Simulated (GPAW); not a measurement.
Entries from a set of simulations; values are calculated unless marked as measured.

## Screening of a field by YI3 monolayer

The cell holds 8 atoms: 6 I and 2 Y. Its edges and angles: a = 7.708 Å, b = 7.708 Å, c = 21.532 Å, α = 90.0°, β = 90.0°, γ = 120.0°. Vacuum lies along c.

```yaml
method: GPAW, PAW setups; slab in vacuum (and 2 further levels or steps)
program: GPAW 26.7.0
settings_of_one_run: mode pw, cutoff 400 eV, PBE, k mesh (6, 6), fermi-dirac smearing, smearing width 0.05 eV, nbands 160, dipole on, probe 6.8 Å, vac 9 Å
cost: 9 runs, 2.2 h in all on 1 thread of Arm Neoverse V1, shared host (the runs of this entry)
notes: The layer’s cell and atoms come from the relaxation; spin-orbit coupling and temperature are left out.
work_function_upper_and_lower_face_fermi_level_placed_in_the_gap_by_the_smearing: 4.904 and 4.898 eV
ionisation_energy_from_the_upper_face_highest_filled_level_on_the_mesh: 6.63 eV
electron_affinity_from_the_upper_face_lowest_empty_kohn_sham_level_on_the_mesh: 3.48 eV
dipole_along_the_normal: -9.0e-4 e Å, near the numerical noise
induced_dipole_per_field: 1.49 e Å per V/Å
out_of_plane_polarisability_per_area_alpha_eps_0_a: 5.23 Å
```

The field induces 1.49 e Å per V/Å, a polarisable thickness α/(ε0 A) of 5.23 Å beside 3.53 Å between the outermost nuclei. A perfect conductor would give the distance between its two image planes; a dielectric of thickness t gives t(1 - 1/ε). The levels nearest the Fermi level on the mesh lie 3.15 eV apart, so the slab is gapped there: the smearing puts the Fermi level inside the gap, and from either face the ionisation energy is the work function plus 1.7 eV. Both are Kohn-Sham levels on the mesh, and semilocal gaps are too small, so the affinity tends to come out too large and the ionisation energy too small.

[Logs are printed without paths, hosts, clocks, repeated set-up lines and the standing remarks that a program may print on its own settings, such as how far it seeks lower states.]

[Hosts, paths, dates, database ids (printed as entryN), source tags and the programs' standing remarks are cut or masked in the printed files.]
